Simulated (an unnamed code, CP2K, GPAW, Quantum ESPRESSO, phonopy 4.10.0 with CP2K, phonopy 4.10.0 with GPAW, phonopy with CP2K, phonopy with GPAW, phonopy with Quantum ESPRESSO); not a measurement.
# CsPt (P-6m2): zone-centre modes from displaced atoms, part 2 of 2

Aim: the zone-centre modes of CsPt (P-6m2) from the forces on displaced atoms, in more than one program.

Quantum ESPRESSO 7.5; DFT LDA, plane waves, GBRV ultrasoft pseudopotentials (first level; the others are named where they enter).

So far, highest optical zone-centre mode (no LO-TO term) (cm⁻¹): step 5 (force constants by phonopy, Quantum ESPRESSO LDA (own cell)) 107.

The structure was built from a prototype and need not be the compound's stable phase.

## (8) From forces to phonons, GPAW LDA (own cell)

Level of this step: DFT LDA, scalar-relativistic, plane waves, GPAW PAW setups (phonopy 4.10.0 with GPAW).

phonons.py

```python
import numpy as np
import phonopy

ph = phonopy.load('phonopy_disp.yaml', produce_fc=False, is_nac=False)
f = np.load('forces.npy')
ph.forces = f - f.mean(axis=1, keepdims=True)
ph.produce_force_constants()
ph.symmetrize_force_constants()
ph.run_qpoints([[0, 0, 0]])
print('THz', np.round(ph.qpoints.frequencies[0], 3))
ph.set_irreps([0, 0, 0], degeneracy_tolerance=0.05)
ph.show_irreps()
```

Command:

```sh
$ python phonons.py
```

The log of the run:

```text
THz [-0.     0.     0.     0.758  0.758  3.232]

-------------------------------
  Irreducible representations
-------------------------------
q-point: [0. 0. 0.]
Point group: -6m2
Point group at q-point: -6m2

Original rotation matrices:

     1         2         3         4         5         6
 --------  --------  --------  --------  --------  --------
  1  0  0  -1  1  0   0 -1  0   1  0  0  -1  1  0   0 -1  0
  0  1  0  -1  0  0   1 -1  0   0  1  0  -1  0  0   1 -1  0
  0  0  1   0  0 -1   0  0  1   0  0 -1   0  0  1   0  0 -1

     7         8         9        10        11        12
 --------  --------  --------  --------  --------  --------
  0 -1  0   1  0  0  -1  1  0   0 -1  0   1  0  0  -1  1  0
 -1  0  0   1 -1  0   0  1  0  -1  0  0   1 -1  0   0  1  0
  0  0 -1   0  0  1   0  0 -1   0  0  1   0  0 -1   0  0  1

Transformation matrix:

 1.000  0.000  0.000
 0.000  1.000  0.000
 0.000  0.000  1.000

Rotation matrices after transformation matrix:

     E        S3        C3        sgh       C3        S3
 --------  --------  --------  --------  --------  --------
  1  0  0  -1  1  0   0 -1  0   1  0  0  -1  1  0   0 -1  0
  0  1  0  -1  0  0   1 -1  0   0  1  0  -1  0  0   1 -1  0
  0  0  1   0  0 -1   0  0  1   0  0 -1   0  0  1   0  0 -1

    C'2       sgv       C'2       sgv       C'2       sgv
 --------  --------  --------  --------  --------  --------
  0 -1  0   1  0  0  -1  1  0   0 -1  0   1  0  0  -1  1  0
 -1  0  0   1 -1  0   0  1  0  -1  0  0   1 -1  0   0  1  0
  0  0 -1   0  0  1   0  0 -1   0  0  1   0  0 -1   0  0  1

Character table:

  1 (  -0.000): Not found. Try adjusting tolerance value in IRREPS.
    ( 3,   0.0) ( 2, 180.0) ( 0,   0.0) ( 1,   0.0) ( 0,   0.0) ( 2, 180.0)
    ( 1, 180.0) ( 1,   0.0) ( 1, 180.0) ( 1,   0.0) ( 1, 180.0) ( 1,   0.0)

  4 (   0.758): E'
    ( 2,   0.0) ( 1, 180.0) ( 1, 180.0) ( 2,   0.0) ( 1, 180.0) ( 1, 180.0)
    ( 0,   0.0) ( 0,   0.0) ( 0,   0.0) ( 0,   0.0) ( 0,   0.0) ( 0,   0.0)

  6 (   3.232): A2''
    ( 1,   0.0) ( 1, 180.0) ( 1,   0.0) ( 1, 180.0) ( 1,   0.0) ( 1, 180.0)
    ( 1, 180.0) ( 1,   0.0) ( 1, 180.0) ( 1,   0.0) ( 1, 180.0) ( 1,   0.0)
```

Worked out from the results:

```yaml
highest_optical_zone_centre_mode_no_lo_to_term: 107.8 cm⁻¹
lowest_optical_zone_centre_mode: 25.29 cm⁻¹
```

No LO-TO term; unit eigenvectors of the mass-weighted matrix. Modes at Γ, with each element's share of the kinetic energy:

```
mode  frequency (cm⁻¹)  Cs %  Pt %
   1               0.0    41    59
   2               0.0    41    59
   3               0.0    41    59
   4              25.3    59    41
   5              25.3    59    41
   6             107.8    59    41
```

The highest optical mode goes from 107.4 cm⁻¹ in the first level to 107.8 cm⁻¹, in a cell 2.5 % larger.

## (9) Side by side: Quantum ESPRESSO LDA GBRV ultrasoft 40 (own cell) and GPAW LDA 500 (own cell)

Modes are matched by rank at each shared wavevector, so modes of unlike symmetry can be paired where their order differs.

Worked out from the results:

```
root-mean-square difference : 3.54 cm⁻¹
largest difference          : 4.33 cm⁻¹
```

Mode numbers are those of the first run; the acoustic modes at Γ are left out. Frequencies side by side, by row:

```
q (reciprocal lattice)  mode  Quantum ESPRESSO LDA GBRV ultrasoft 40 (own cell) (cm⁻¹)  GPAW LDA 500 (own cell) (cm⁻¹)
                 0 0 0     4                                                     20.96                           25.29
                 0 0 0     5                                                     20.96                           25.29
                 0 0 0     6                                                     107.4                           107.8
```

The largest difference on the solved modes is 4.3 cm⁻¹, 4.0 % of the first level's highest frequency, between 21 and 25 cm⁻¹ as paired by rank.

## (10) Displaced cells, GPAW LDA dzp

Atomic orbitals (dzp) on a grid make a smaller and less complete basis than plane waves.

This step: DFT LDA, scalar-relativistic, numerical atomic orbitals (dzp), GPAW PAW setups (GPAW 26.7.0).

forces.py

```python
import os
import numpy as np
from ase.io import read, write
from gpaw import GPAW, FermiDirac
from glob import glob
from ase.parallel import parprint, world

def calculator(label):
    return GPAW(mode='lcao', basis='dzp', h=0.14, xc='LDA', kpts={'size': (15, 15, 8), 'gamma': True},
                occupations=FermiDirac(0.1), convergence={'density': 1e-7}, maxiter=200, txt=label + '.txt')

forces = []
for name in sorted(glob('POSCAR-*')):
    atoms = read(name, format='vasp')
    atoms.calc = calculator(name.replace('POSCAR', 'disp'))
    forces.append(atoms.get_forces())
    parprint(name, 'energy', round(atoms.get_potential_energy(), 6), 'eV  largest force', round(float(abs(forces[-1]).max()), 5), 'eV/A', flush=True)
if world.rank == 0:
    np.save('forces.npy', np.array(forces))
```

POSCAR

```
Cs Pt
 1.0000000000000000
     3.2258537270823329    0.0000000000000000    0.0000000000000000
    -1.6129268885411663    2.7936712621122566    0.0000000000000000
     0.0000000000000000    0.0000000000000000    5.4274759000000001
 Cs  Pt 
   1   1
Direct
  0.0000000000000000  0.0000000000000000  0.5000000000000000
  0.6666666666666667  0.3333333333333333  0.0000000000000000
```

displace.py

```python
import phonopy
from phonopy.interface.calculator import read_crystal_structure, write_supercells_with_displacements

cell, info = read_crystal_structure('POSCAR', interface_mode='vasp')
ph = phonopy.Phonopy(cell, supercell_matrix=[1, 1, 1], primitive_matrix='P')
ph.generate_displacements(distance=0.02)
write_supercells_with_displacements('vasp', ph.supercell, ph.supercells_with_displacements)
ph.save('phonopy_disp.yaml')
print(len(ph.supercells_with_displacements), 'displaced supercells of', len(ph.supercell), 'atoms')
```

Command:

```sh
$ python displace.py
$ mpirun -n 4 gpaw python forces.py
```

The log of the run:

```text
rank=2 L00: rank=3 L54: numpy.linalg.LinAlgError: Internal potrf return info = [38] for slices [0].
GPAW CLEANUP (node 3): <class 'numpy.linalg.LinAlgError'> occurred.  Calling MPI_Abort!
  Proc: [[62563,1],2]
  Errorcode: 42

NOTE: invoking MPI_ABORT causes Open MPI to kill all MPI processes.
You may or may not see output from other processes, depending on
exactly when Open MPI kills them.

"abort". This may have caused other processes in the application to be
terminated by signals sent by prterun (as reported here).
```

The run ended with an error: “Errorcode: 42”.

The program stopped before it gave forces, so this level gives no phonons.

## (11) Forces on displaced atoms, CP2K GFN1-xTB

Extended tight binding keeps a minimal basis and fitted matrix elements, to save cost against DFT; its parameters were fitted to molecules.

This step: GFN1-xTB tight binding, periodic (CP2K 2026.2).

forces.py

```python
import os
import numpy as np
from ase.io import read, write
from ase.calculators.cp2k import CP2K
from glob import glob

INP = '''&FORCE_EVAL
 &DFT
  &QS
   METHOD xTB
   EPS_DEFAULT 1E-12
   &XTB
    GFN_TYPE 1
    DO_EWALD T
    CHECK_ATOMIC_CHARGES F
   &END
  &END
  &POISSON
   &EWALD
    EWALD_TYPE SPME
    ALPHA 1.0
    GMAX 75
   &END
  &END
  &KPOINTS
   SCHEME MONKHORST-PACK 15 15 8
   GAMMA_CENTERED T
  &END
  &SCF
   EPS_SCF 1E-6
   SCF_GUESS ATOMIC
   ADDED_MOS 8
   &DIAGONALIZATION
   &END
   &MIXING
    METHOD BROYDEN_MIXING
    ALPHA 0.2
    NBUFFER 10
   &END
   &SMEAR
    METHOD FERMI_DIRAC
    ELECTRONIC_TEMPERATURE 1160
   &END
  &END
 &END
&END'''

def calculator(label):
    return CP2K(command='mpirun -n 4 cp2k.psmp -s', label=label, xc=None, basis_set=None, basis_set_file=None, potential_file=None,
                pseudo_potential=None, cutoff=None, max_scf=200, poisson_solver=None, stress_tensor=False, print_level='MEDIUM', inp=INP)

forces = []
for name in sorted(glob('POSCAR-*')):
    atoms = read(name, format='vasp')
    atoms.calc = calculator(name.replace('POSCAR', 'disp'))
    forces.append(atoms.get_forces())
    print(name, 'energy', round(atoms.get_potential_energy(), 6), 'eV  largest force', round(float(abs(forces[-1]).max()), 5), 'eV/A', flush=True)
    atoms.calc.close()
np.save('forces.npy', np.array(forces))
```

POSCAR is that of step 10.

displace.py: that of step 10 with these lines changed.

```diff
@@ -5,3 +5,3 @@
 ph = phonopy.Phonopy(cell, supercell_matrix=[1, 1, 1], primitive_matrix='P')
-ph.generate_displacements(distance=0.02)
+ph.generate_displacements(distance=0.03)
 write_supercells_with_displacements('vasp', ph.supercell, ph.supercells_with_displacements)
```

Command:

```sh
$ python displace.py
$ python forces.py
```

The log of the run:

```text
POSCAR-001 energy -107.593774 eV  largest force 0.10794 eV/A
POSCAR-002 energy -107.593774 eV  largest force 0.10794 eV/A
```

The largest force component is 0.11 eV/Å.

## (12) From forces to phonons, CP2K GFN1-xTB

phonons.py is that of step 8.

Command:

```sh
$ python phonons.py
```

The log of the run:

```text
THz [0.    0.    0.    0.328 0.328 3.597]

-------------------------------
  Irreducible representations
-------------------------------
q-point: [0. 0. 0.]
Point group: -6m2
Point group at q-point: -6m2

Original rotation matrices:

     1         2         3         4         5         6
 --------  --------  --------  --------  --------  --------
  1  0  0  -1  1  0   0 -1  0   1  0  0  -1  1  0   0 -1  0
  0  1  0  -1  0  0   1 -1  0   0  1  0  -1  0  0   1 -1  0
  0  0  1   0  0 -1   0  0  1   0  0 -1   0  0  1   0  0 -1

     7         8         9        10        11        12
 --------  --------  --------  --------  --------  --------
[...]
Transformation matrix:

 1.000  0.000  0.000
 0.000  1.000  0.000
 0.000  0.000  1.000

Rotation matrices after transformation matrix:

     E        S3        C3        sgh       C3        S3
 --------  --------  --------  --------  --------  --------
[...]
C'2       sgv       C'2       sgv       C'2       sgv
 --------  --------  --------  --------  --------  --------
[...]
-1  0  0   1 -1  0   0  1  0  -1  0  0   1 -1  0   0  1  0
  0  0 -1   0  0  1   0  0 -1   0  0  1   0  0 -1   0  0  1

Character table:

  1 (   0.000): Not found. Try adjusting tolerance value in IRREPS.
    ( 3,   0.0) ( 2, 180.0) ( 0,   0.0) ( 1,   0.0) ( 0,   0.0) ( 2, 180.0)
    ( 1, 180.0) ( 1,   0.0) ( 1, 180.0) ( 1,   0.0) ( 1, 180.0) ( 1,   0.0)

  4 (   0.328): E'
    ( 2,   0.0) ( 1, 180.0) ( 1, 180.0) ( 2,   0.0) ( 1, 180.0) ( 1, 180.0)
    ( 0,   0.0) ( 0,   0.0) ( 0,   0.0) ( 0,   0.0) ( 0,   0.0) ( 0,   0.0)

  6 (   3.597): A2''
    ( 1,   0.0) ( 1, 180.0) ( 1,   0.0) ( 1, 180.0) ( 1,   0.0) ( 1, 180.0)
    ( 1, 180.0) ( 1,   0.0) ( 1, 180.0) ( 1,   0.0) ( 1, 180.0) ( 1,   0.0)
```

Worked out from the results:

```yaml
highest_optical_zone_centre_mode_no_lo_to_term: 120.0 cm⁻¹
lowest_optical_zone_centre_mode: 10.96 cm⁻¹
```

No LO-TO term; unit eigenvectors of the mass-weighted matrix. Modes at Γ, with each element's share of the kinetic energy:

```
mode  frequency (cm⁻¹)  Cs %  Pt %
   1               0.0    41    59
   2               0.0    41    59
   3               0.0    41    59
   4              11.0    59    41
   5              11.0    59    41
   6             120.0    59    41
```

Displacements in mode 6 (120.0 cm⁻¹), the largest set to 1:
```
Cs1  0.00  0.00  1.00
Pt2  0.00  0.00 -0.68
```

The highest optical mode goes from 107 cm⁻¹ in the first level to 120 cm⁻¹ in the same cell, which was relaxed with LDA and not with GFN1-xTB.

## (13) Side by side: Quantum ESPRESSO LDA GBRV ultrasoft 40 (own cell) and CP2K GFN1-xTB

Modes are paired by rank here, not by symmetry.

Worked out from the results:

```
root-mean-square difference : 10.93 cm⁻¹
largest difference          : 12.59 cm⁻¹
```

Mode numbers are those of the first run; the acoustic modes at Γ are left out. Frequencies side by side, by row:

```
q (reciprocal lattice)  mode  Quantum ESPRESSO LDA GBRV ultrasoft 40 (own cell) (cm⁻¹)  CP2K GFN1-xTB (cm⁻¹)
                 0 0 0     4                                                     20.96                 10.96
                 0 0 0     5                                                     20.96                 10.96
                 0 0 0     6                                                     107.4                   120
```

The largest difference on the solved modes is 12.6 cm⁻¹, 12 % of the first level's highest frequency, between 107 and 120 cm⁻¹ as paired by rank.

## (14) The ladder

Results are set side by side.

Optical modes at the zone centre, no LO-TO term. Levels:

```
                                            level  volume (Å³/atom)  highest (cm⁻¹)  median (cm⁻¹)  lowest optical (cm⁻¹)  imaginary modes
Quantum ESPRESSO LDA GBRV ultrasoft 40 (own cell)             24.46           107.4             21                     21                0
                          GPAW LDA 500 (own cell)             25.07           107.8           25.3                   25.3                0
                                    CP2K GFN1-xTB             24.46             120             11                     11                0
```

The highest mode spans 107.4 to 120.0 cm⁻¹ over the rows.

## (15) Results

| Property | Result |
| --- | --- |
| space group after relaxation | P-6m2 |
| highest and lowest optical mode, Quantum ESPRESSO LDA GBRV ultrasoft 40 (own cell) | 107 and 21 cm⁻¹ |
| highest and lowest optical mode, GPAW LDA 500 (own cell) | 108 and 25 cm⁻¹ |
| highest and lowest optical mode, CP2K GFN1-xTB | 120 and 11 cm⁻¹ |
| highest optical zone-centre mode (no LO-TO term) (first level) | 107.4 cm⁻¹ |

In words: With Quantum ESPRESSO LDA the optical modes of CsPt at the zone centre run from 21 to 107 cm⁻¹, so it is stable at Γ. In the first level's cell, CP2K GFN1-xTB misses Quantum ESPRESSO LDA GBRV ultrasoft 40 by 10 % of its highest frequency (root mean square). Each in its own relaxed cell, GPAW LDA 500 misses Quantum ESPRESSO LDA GBRV ultrasoft 40 by 3.3 % of its highest frequency (root mean square). GPAW LDA 500 (own cell) and CP2K GFN1-xTB stand 13 % apart by the same measure. The levels ran on unlike k meshes (12×12×8 and 15×15×8), which enters the differences in a metal. Where modes are paired by rank, a crossing of modes can hide larger changes than these shares show. No phonons were obtained from GPAW LDA dzp. No row of the table has an imaginary mode at the zone centre; other wavevectors were not solved. Fitted and semiempirical models are trusted only near the systems that they were fitted to. These are harmonic frequencies at zero temperature: anharmonic shifts and linewidths and thermal expansion are left out. Spin-orbit coupling is left out, which can matter for the heavy elements here. In a metal the frequencies hang on the k mesh and the smearing, most of all near Kohn anomalies. The runs are without spin polarisation, although the cell has an odd electron count or an open d or f shell, so a magnetic state was not tested. The unnamed code's run uses PAW files made for PBE under another functional. The structure is a hypothetical one, built on a prototype. The electrons are smeared by 0.0999611 and 0.1 eV in the forces, which acts like an electron temperature; in a metal or semimetal, modes can move by several per cent with it and with the k mesh.

[Host names and launcher messages were left out of these logs when they were recorded.]

[Logs are printed without paths, hosts, clocks, repeated set-up lines and the standing remarks that a program may print on its own settings, such as how far it seeks lower states.]

[Hosts, paths, dates, database ids (printed as entryN), source tags and the programs' standing remarks are cut or masked in the printed files.]
